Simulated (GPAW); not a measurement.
## graphene monolayer: dipole along the normal against field, fitted and tested on a withheld row

System: graphene monolayer, 2 C in the cell. Cell as run: a = 2.467, b = 2.467, c = 18.000 Å, angles 90.0, 90.0, 120.0°, 2 atoms. From the study “Graphene monolayer in an electric field”.

Method: GPAW, PAW setups; layer in a repeated cell with vacuum, relaxation of atoms and in-plane cell; induced dipole against applied field (GPAW 26.7.0). Settings shared by all rows: cutoff 500 eV. The layer's cell and atoms come from the relaxation; spin-orbit coupling and temperature are left out.

Computed values, one withheld:

| field (V/Å) | dipole along the normal (e·Å) |
| --- | --- |
| -0.2 | -0.01212 |
| -0.1 | -0.00606 |
| -0.05 | -0.00303 |
| 0 | 0.00001 |
| 0.05 | 0.00303 |
| 0.1 | ? |
| 0.2 | 0.01212 |
| 0.3 | 0.01818 |

**Question.** Choose a law, fit it, and give the withheld dipole along the normal (field = 0.1 V/Å).

**Law.** In a weak field the induced dipole is proportional to the field, so the points should lie on a straight line whose intercept is the permanent dipole. In symbols, p = c0 + c1 F, with dipole along the normal in e·Å.

**Fit.** Least squares on 7 rows: the means are 0.0285714 for F and 0.00173286 for the value; the sums about the means are Sxx = 0.179286 and Sxy = 0.0108644. So c1 = Sxy/Sxx = 0.0605984 and c0 = 0.00173286 − c1 × 0.0285714 = 1.4741e-6.

| field (V/Å) | computed | fit | computed − fit |
| --- | --- | --- | --- |
| -0.2 | -0.01212 | -0.012118 | -0.000002 |
| -0.1 | -0.00606 | -0.006058 | -0.000002 |
| -0.05 | -0.00303 | -0.003028 | -0.000002 |
| 0 | 0.00001 | 0.000001 | 0.000009 |
| 0.05 | 0.00303 | 0.003031 | -0.000001 |
| 0.2 | 0.01212 | 0.012121 | -0.000001 |
| 0.3 | 0.01818 | 0.018181 | -0.000001 |

The slope, 0.0606 e Å²/V, is the response of the cell; times 14.40 eV Å it is a polarisability volume α of 0.873 Å³. Over the cell's area of 5.272 Å², 4πα/A = 2.08 Å, which in a slab model is d (1 − 1/ε).

**Prediction.** At field = 0.1 V/Å the law predicts 0.006061 e·Å. The computed value is 0.00606 e·Å, within one unit of its last digit of the prediction. The row lies between fitted rows, so this is an interpolation. The miss is of the size of the rounding of the printed values.

Wall times in the study that this comes from, which may hold more runs than are used here (GPAW, whole script, PBE, C, 2 atoms, k-mesh 15×15, cutoff 500 eV): 8 runs, 6.2 to 28 s each, on 1 thread of Arm Neoverse V2, shared host.

[Hosts, paths, dates, database ids (printed as entryN), source tags and the programs' standing remarks are cut or masked in the printed files.]
